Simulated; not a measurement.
# Changing one interface of CoSi2/GaP/NiSi2, part 3 of 3

Aim: how does a layer inserted at one face change the conductance of CoSi2/GaP/NiSi2? The lower electrode is CoSi2 fluorite(111) turned by 180 degrees (type B), the upper one NiSi2 fluorite(111); the barrier is GaP zinc blende(111) (whole bilayers). In the first transport cell, after relaxation, the nearest pair of electrode and barrier is Si–P at 2.30 Å, along the normal, at the lower face and Si–Ga at 2.47 Å, along the normal, at the upper one. Added layers are forced onto the same net, whatever their own spacing. All share a net of side 3.843 Å, which strains the lower electrode by +1.4 %, the upper one by +0.1 % and the barrier by -1.4 %, against typed lattice constants near PBE's. The first steps treat the bulk electrodes alone.

PBE DFT, plane waves, PAW files (the session's first sound run).

So far, transmission at the Fermi level (a spin, zone mean): step 5 (the open system: T(E), inserted clean, atomic planes in the barrier 6) 0.0569; step 6 (conductance on a fine mesh, inserted clean, atomic planes in the barrier 6) 0.0469; step 8 (the open system: T(E), inserted 1 monolayer of Al at the left face, gap between …) 0.0236. Also channels of the lower lead: step 5 1.27; step 6 1.37.

## 9. Conductance, inserted 1 monolayer of Al at the left face, gap between the electrodes 13.52 Å

The conductance of the changed junction, on the mesh and energies of the first conductance run.

Input file input.yaml:

```yaml
crystal:
  lattice:
    - [3.843, 0.0, 0.0]
    - [-1.9215, 3.3281356267, 0.0]
    - [0.0, 0.0, 78.1228367957]
  atoms:
    - { symbol: Co, position: [0.33333333, 0.66666667, 0.089602481] }
    - { symbol: Si, position: [0.0, 0.0, 0.0991377479] }
    - { symbol: Si, position: [0.33333333, 0.66666667, 0.1192886151] }
    - { symbol: Co, position: [0.0, 0.0, 0.128823882] }
    - { symbol: Si, position: [0.66666667, 0.33333333, 0.1383591489] }
    - { symbol: Si, position: [0.0, 0.0, 0.1585100161] }
    - { symbol: Co, position: [0.66666667, 0.33333333, 0.168045283] }
    - { symbol: Si, position: [0.33333333, 0.66666667, 0.17758055] }
[... 46 atom lines left out ...]
    - { symbol: Si, position: [0.0, 0.0, 0.8699357676] }
    - { symbol: Ni, position: [0.33333333, 0.66666667, 0.8801654856] }
    - { symbol: Si, position: [0.66666667, 0.33333333, 0.8903952035] }
    - { symbol: Si, position: [0.33333333, 0.66666667, 0.910397519] }
kpoints:
  mp_grid: { grid: [8, 8, 1] }
scf:
  occupations: { method: fermi_dirac, width: 0.1 }
  max_iter: 150
hamiltonian:
  xc: pbe
output:
  transmission:
    kmesh: [24, 24]
    e_range: [-0.26, 0.27]
    de: 0.0375
    leads: [[11, 14], [44, 47]]
```

On the command line:

```sh
> dft run input.yaml --threads 8 --pin off --max-ram 24576MiB --backend cpu --events-out ev --progress --plain --runs-dir out
```

It took 4.4 min on 8 threads of Arm Neoverse V2, shared host; peak memory 10 GiB.

Numbers from this step:

One spin. Table of transmission, zone mean by energy, zero at the Fermi level:

```tsv
energy (eV)	transmission, zone mean
-0.260	0.0125
-0.223	0.0164
-0.185	0.0179
-0.147	0.0188
-0.110	0.0184
-0.072	0.0210
-0.035	0.0199
0.003	0.0208
0.040	0.0233
0.077	0.0253
0.115	0.0291
0.152	0.0309
0.190	0.0294
0.228	0.0289
0.265	0.0277
```

One spin. Open channels, zone mean against energy, zero at the Fermi level:

```tsv
energy (eV)	lower lead	upper lead
-0.260	1.60	0.842
-0.223	1.55	0.852
-0.185	1.47	0.894
-0.147	1.45	0.967
-0.110	1.42	1.01
-0.072	1.37	1.01
-0.035	1.35	1.03
0.003	1.37	1.06
0.040	1.26	1.06
0.077	1.23	1.08
0.115	1.21	1.15
0.152	1.20	1.15
0.190	1.20	1.19
0.228	1.18	1.26
0.265	1.12	1.28
```

Transmission over k1 and k2. At 0.0025 eV from the Fermi level.

Values, 12 rows by 16 columns, each cell a mean:
```
0.000 0.001 0.002 0.006 0.000 0.000 0.007 0.002 0.000 0.000 0.000 0.000 0.000 0.000 0.000 0.000
0.001 0.003 0.013 0.035 0.003 0.000 0.011 0.023 0.014 0.005 0.001 0.000 0.000 0.000 0.000 0.000
0.000 0.005 0.024 0.033 0.031 0.014 0.012 0.021 0.043 0.030 0.006 0.000 0.000 0.000 0.000 0.000
0.000 0.000 0.000 0.007 0.032 0.062 0.035 0.054 0.052 0.025 0.002 0.000 0.000 0.000 0.000 0.000
0.000 0.007 0.021 0.008 0.013 0.043 0.140 0.209 0.155 0.054 0.011 0.009 0.015 0.014 0.000 0.000
0.000 0.001 0.015 0.037 0.042 0.061 0.167 0.131 0.075 0.195 0.070 0.045 0.039 0.029 0.001 0.000
0.000 0.000 0.004 0.030 0.017 0.034 0.054 0.171 0.170 0.251 0.105 0.045 0.019 0.017 0.025 0.001
0.000 0.000 0.000 0.006 0.000 0.002 0.011 0.047 0.080 0.093 0.070 0.045 0.013 0.002 0.003 0.003
0.000 0.000 0.000 0.000 0.000 0.000 0.004 0.019 0.048 0.023 0.021 0.038 0.030 0.010 0.000 0.000
0.000 0.000 0.000 0.000 0.000 0.000 0.016 0.023 0.038 0.016 0.003 0.006 0.025 0.032 0.027 0.004
0.000 0.000 0.000 0.000 0.000 0.000 0.000 0.001 0.004 0.023 0.006 0.000 0.012 0.019 0.001 0.001
0.000 0.000 0.000 0.000 0.000 0.000 0.000 0.000 0.000 0.000 0.001 0.000 0.000 0.001 0.000 0.000
```
Columns: k1 (b1) from -0.5 to 0.458; rows upwards: k2 (b2) from -0.5 to 0.458.

G = 1.3e13 S/m² (1/G = 0.0761 Ω µm²), 0.45 times the clean junction. The largest error estimate is 16 %, from the mesh across the current. In the worse lead the potential repeats within 11 meV, which the program lets pass, though it still puts 12 % of error on the junction's conductance through them.

## 10. Relaxation, 15 atoms, inserted 1 monolayer of Cu at the left face

This step: PBE DFT, plane waves, PAW files.

System of this step: CoSi2/1 monolayer of Cu/GaP/NiSi2. The cell holds 15 atoms: 6 Si, 1 Co, 1 Cu, 3 P, 3 Ga and 1 Ni. Cell: a = 3.843 Å, b = 3.843 Å, c = 35.351 Å, α = 90.0°, β = 90.0°, γ = 120.0°. Vacuum lies along c.

Input file input.yaml:

```yaml
crystal:
  lattice:
    - [3.843, 0.0, 0.0]
    - [-1.9215, 3.3281356267, 0.0]
    - [0.0, 0.0, 35.3514154134]
  atoms:
    - { symbol: Si, position: [0.66666667, 0.33333333, 0.2262992841] }
    - { symbol: Si, position: [0.0, 0.0, 0.2696406633] }
    - { symbol: Co, position: [0.66666667, 0.33333333, 0.2913113529] }
    - { symbol: Si, position: [0.33333333, 0.66666667, 0.3129820425] }
    - { symbol: Cu, position: [0.66666667, 0.33333333, 0.3443226168] }
    - { symbol: P, position: [0.66666667, 0.33333333, 0.4133438985] }
    - { symbol: Ga, position: [0.0, 0.0, 0.4360557367] }
    - { symbol: P, position: [0.0, 0.0, 0.5041912516] }
    - { symbol: Ga, position: [0.33333333, 0.66666667, 0.5269030898] }
    - { symbol: P, position: [0.33333333, 0.66666667, 0.5950386047] }
    - { symbol: Ga, position: [0.66666667, 0.33333333, 0.617750443] }
    - { symbol: Si, position: [0.66666667, 0.33333333, 0.68507448] }
    - { symbol: Ni, position: [0.0, 0.0, 0.707231039] }
    - { symbol: Si, position: [0.33333333, 0.66666667, 0.7293875979] }
    - { symbol: Si, position: [0.0, 0.0, 0.7737007159] }
kpoints:
  mp_grid: { grid: [8, 8, 1] }
scf:
  occupations: { method: fermi_dirac, width: 0.1 }
  max_iter: 150
hamiltonian:
  xc: pbe
efield:
  axis: 3
  dipole_correction: true
relax:
  f_tol: 0.04
  max_steps: 60
output:
  forces: true
```

Run time: 26 s. Hardware: 8 threads; peak memory 1.8 GiB.

Relaxation path:

```tsv
step	energy less that of the first step (eV)	largest force component (eV/Å)
1	0.0000	9.6110
2	-1.3741	3.2124
3	-1.6572	0.8243
4	-1.7251	0.1780
5	-1.7270	0.1523
6	-1.7302	0.0396
```

Forces are held to the 6 operations that the run works with; a distortion that breaks them can't arise in this run.

The atoms that moved most (Å):

```tsv
atom	dx	dy	dz	length
Si2	0.000	0.000	-0.395	0.395
Cu5	0.000	0.000	0.260	0.260
Si4	0.000	0.000	-0.237	0.237
Si1	0.000	0.000	-0.205	0.205
Co3	0.000	0.000	-0.202	0.202
Si14	0.000	0.000	0.194	0.194
Si12	0.000	0.000	0.143	0.143
Ni13	0.000	0.000	0.122	0.122
```

The relaxed structure:

```cif
data_structure
_symmetry_space_group_name_H-M 'P 1'
_symmetry_Int_Tables_number 1
_cell_length_a 3.8430
_cell_length_b 3.8430
_cell_length_c 35.3514
_cell_angle_alpha 90.000
_cell_angle_beta 90.000
_cell_angle_gamma 120.000
_cell_volume 452.15
loop_
_atom_site_label
_atom_site_type_symbol
_atom_site_fract_x
_atom_site_fract_y
_atom_site_fract_z
_atom_site_occupancy
Si1 Si 0.66667 0.33333 0.22049 1
Si2 Si 0.00000 0.00000 0.25847 1
Co3 Co 0.66667 0.33333 0.28560 1
Si4 Si 0.33333 0.66667 0.30628 1
Cu5 Cu 0.66667 0.33333 0.35169 1
P6 P 0.66667 0.33333 0.41446 1
Ga7 Ga 0.00000 0.00000 0.43738 1
P8 P 0.00000 0.00000 0.50557 1
Ga9 Ga 0.33333 0.66667 0.52812 1
P10 P 0.33333 0.66667 0.59623 1
Ga11 Ga 0.66667 0.33333 0.61873 1
Si12 Si 0.66667 0.33333 0.68913 1
Ni13 Ni 0.00000 0.00000 0.71070 1
Si14 Si 0.33333 0.66667 0.73488 1
Si15 Si 0.00000 0.00000 0.77551 1
```

The largest force component on a free atom ends at 0.040 eV/Å. The work functions of the outer faces are 5.29 and 5.04 eV.

## 11. Transmission over a wide range of energy, inserted 1 monolayer of Cu at the left face, gap between the electrodes 13.53 Å

This step: PBE DFT, plane waves, PAW files; ballistic transmission by layer matching between semi-infinite leads.

System of this step: CoSi2/1 monolayer of Cu/GaP/NiSi2. The cell holds 58 atoms: 9 Co, 34 Si, 1 Cu, 3 P, 3 Ga and 8 Ni. Cell: a = 3.843 Å, b = 3.843 Å, c = 78.029 Å, α = 90.0°, β = 90.0°, γ = 120.0°. Regions: left electrode, 26 atoms (9 Co and 17 Si); barrier, 7 atoms (1 Cu, 3 P and 3 Ga); right electrode, 25 atoms (17 Si and 8 Ni). Vacuum lies along c.

Input file input.yaml:

```yaml
crystal:
  lattice:
    - [3.843, 0.0, 0.0]
    - [-1.9215, 3.3281356267, 0.0]
    - [0.0, 0.0, 78.0291283592]
  atoms:
    - { symbol: Co, position: [0.33333333, 0.66666667, 0.0897100884] }
    - { symbol: Si, position: [0.0, 0.0, 0.0992568066] }
    - { symbol: Si, position: [0.33333333, 0.66666667, 0.1194318737] }
    - { symbol: Co, position: [0.0, 0.0, 0.128978592] }
    - { symbol: Si, position: [0.66666667, 0.33333333, 0.1385253102] }
    - { symbol: Si, position: [0.0, 0.0, 0.1587003774] }
    - { symbol: Co, position: [0.66666667, 0.33333333, 0.1682470956] }
    - { symbol: Si, position: [0.33333333, 0.66666667, 0.1777938138] }
[... 46 atom lines left out ...]
    - { symbol: Si, position: [0.0, 0.0, 0.869779568] }
    - { symbol: Ni, position: [0.33333333, 0.66666667, 0.8800215713] }
    - { symbol: Si, position: [0.66666667, 0.33333333, 0.8902635745] }
    - { symbol: Si, position: [0.33333333, 0.66666667, 0.9102899116] }
kpoints:
  mp_grid: { grid: [8, 8, 1] }
scf:
  occupations: { method: fermi_dirac, width: 0.1 }
  max_iter: 150
hamiltonian:
  xc: pbe
output:
  transmission:
    kmesh: [12, 12]
    e_range: [-4, 2]
    de: 0.1
    leads: [[11, 14], [44, 47]]
  dos: { projected: true, e_range: [-6, 5], de: 0.05 }
  write_potential: true
  write_density: true
  volumetric_format: npy
```

It took 4.3 min on 8 threads; peak memory 11 GiB.

At the Fermi level the transmission is 0.051, as a zone mean for one spin on this coarse mesh. In the worse lead the potential repeats within 11 meV, which the program lets pass.

## 12. Conductance, inserted 1 monolayer of Cu at the left face, gap between the electrodes 13.53 Å

Changes to input.yaml since step 11:

```diff
@@ -73,9 +73,5 @@
   transmission:
-    kmesh: [12, 12]
-    e_range: [-4, 2]
-    de: 0.1
+    kmesh: [24, 24]
+    e_range: [-0.26, 0.27]
+    de: 0.0375
     leads: [[11, 14], [44, 47]]
-  dos: { projected: true, e_range: [-6, 5], de: 0.05 }
-  write_potential: true
-  write_density: true
-  volumetric_format: npy
```

The job ended after 4.5 min (8 threads; peak memory 11 GiB; 30 min of CPU time).

One spin. Transmission, zone mean against energy, zero at the Fermi level:

```tsv
energy (eV)	transmission, zone mean
-0.260	0.0584
-0.223	0.0668
-0.185	0.0493
-0.147	0.0512
-0.110	0.0427
-0.072	0.0425
-0.035	0.0411
0.003	0.0403
0.040	0.0378
0.077	0.0283
0.115	0.0266
0.152	0.0253
0.190	0.0266
0.228	0.0265
0.265	0.0268
```

G = 2.4e13 S/m² (1/G = 0.0423 Ω µm²), 0.81 times the clean junction. The largest error estimate is 21 %, from the mesh across the current. In the worse lead the potential repeats within 11 meV, which the program lets pass, though it still puts 15 % of error on the junction's conductance through them.

## 13. The runs side by side

This step: Conductance with and without an inserted layer.

No new run: the results side by side.

Ladder, by row:

```tsv
level	run	G (S/m²)	resistance beyond half of each lead's own (Ω µm²)	core seconds
clean	converged	2.92e13	0.03282	1757
1 monolayer of Al at the left face	converged	1.31e13	0.07465	1805
1 monolayer of Cu at the left face	converged	2.37e13	0.04086	1824
```

## 14. Results

- conductance, clean: 2.9e13 S/m²
- conductance, 1 monolayer of Al at the left face: 1.3e13 S/m²
- conductance, 1 monolayer of Cu at the left face: 2.4e13 S/m²

**Reading.** With 1 monolayer of Al at the left face the conductance is 0.45 times that of the clean junction. With 1 monolayer of Cu at the left face the conductance is 0.81 times that of the clean junction. The program's largest error estimate on these conductances is 21 %, from the mesh across the current, in the run that gave 2.4e13 S/m². No spin-orbit coupling, phonons, disorder or image charges enter; the interfaces are ordered, one cell wide and lattice-matched by strain. Semilocal gaps are too small, which can bring a band edge of the barrier nearer to the Fermi level than it is.

[Logs are printed without paths, hosts, clocks, repeated set-up lines and the standing remarks that a program may print on its own settings, such as how far it seeks lower states.]

[Hosts, paths, dates, database ids (printed as entryN), source tags and the programs' standing remarks are cut or masked in the printed files.]
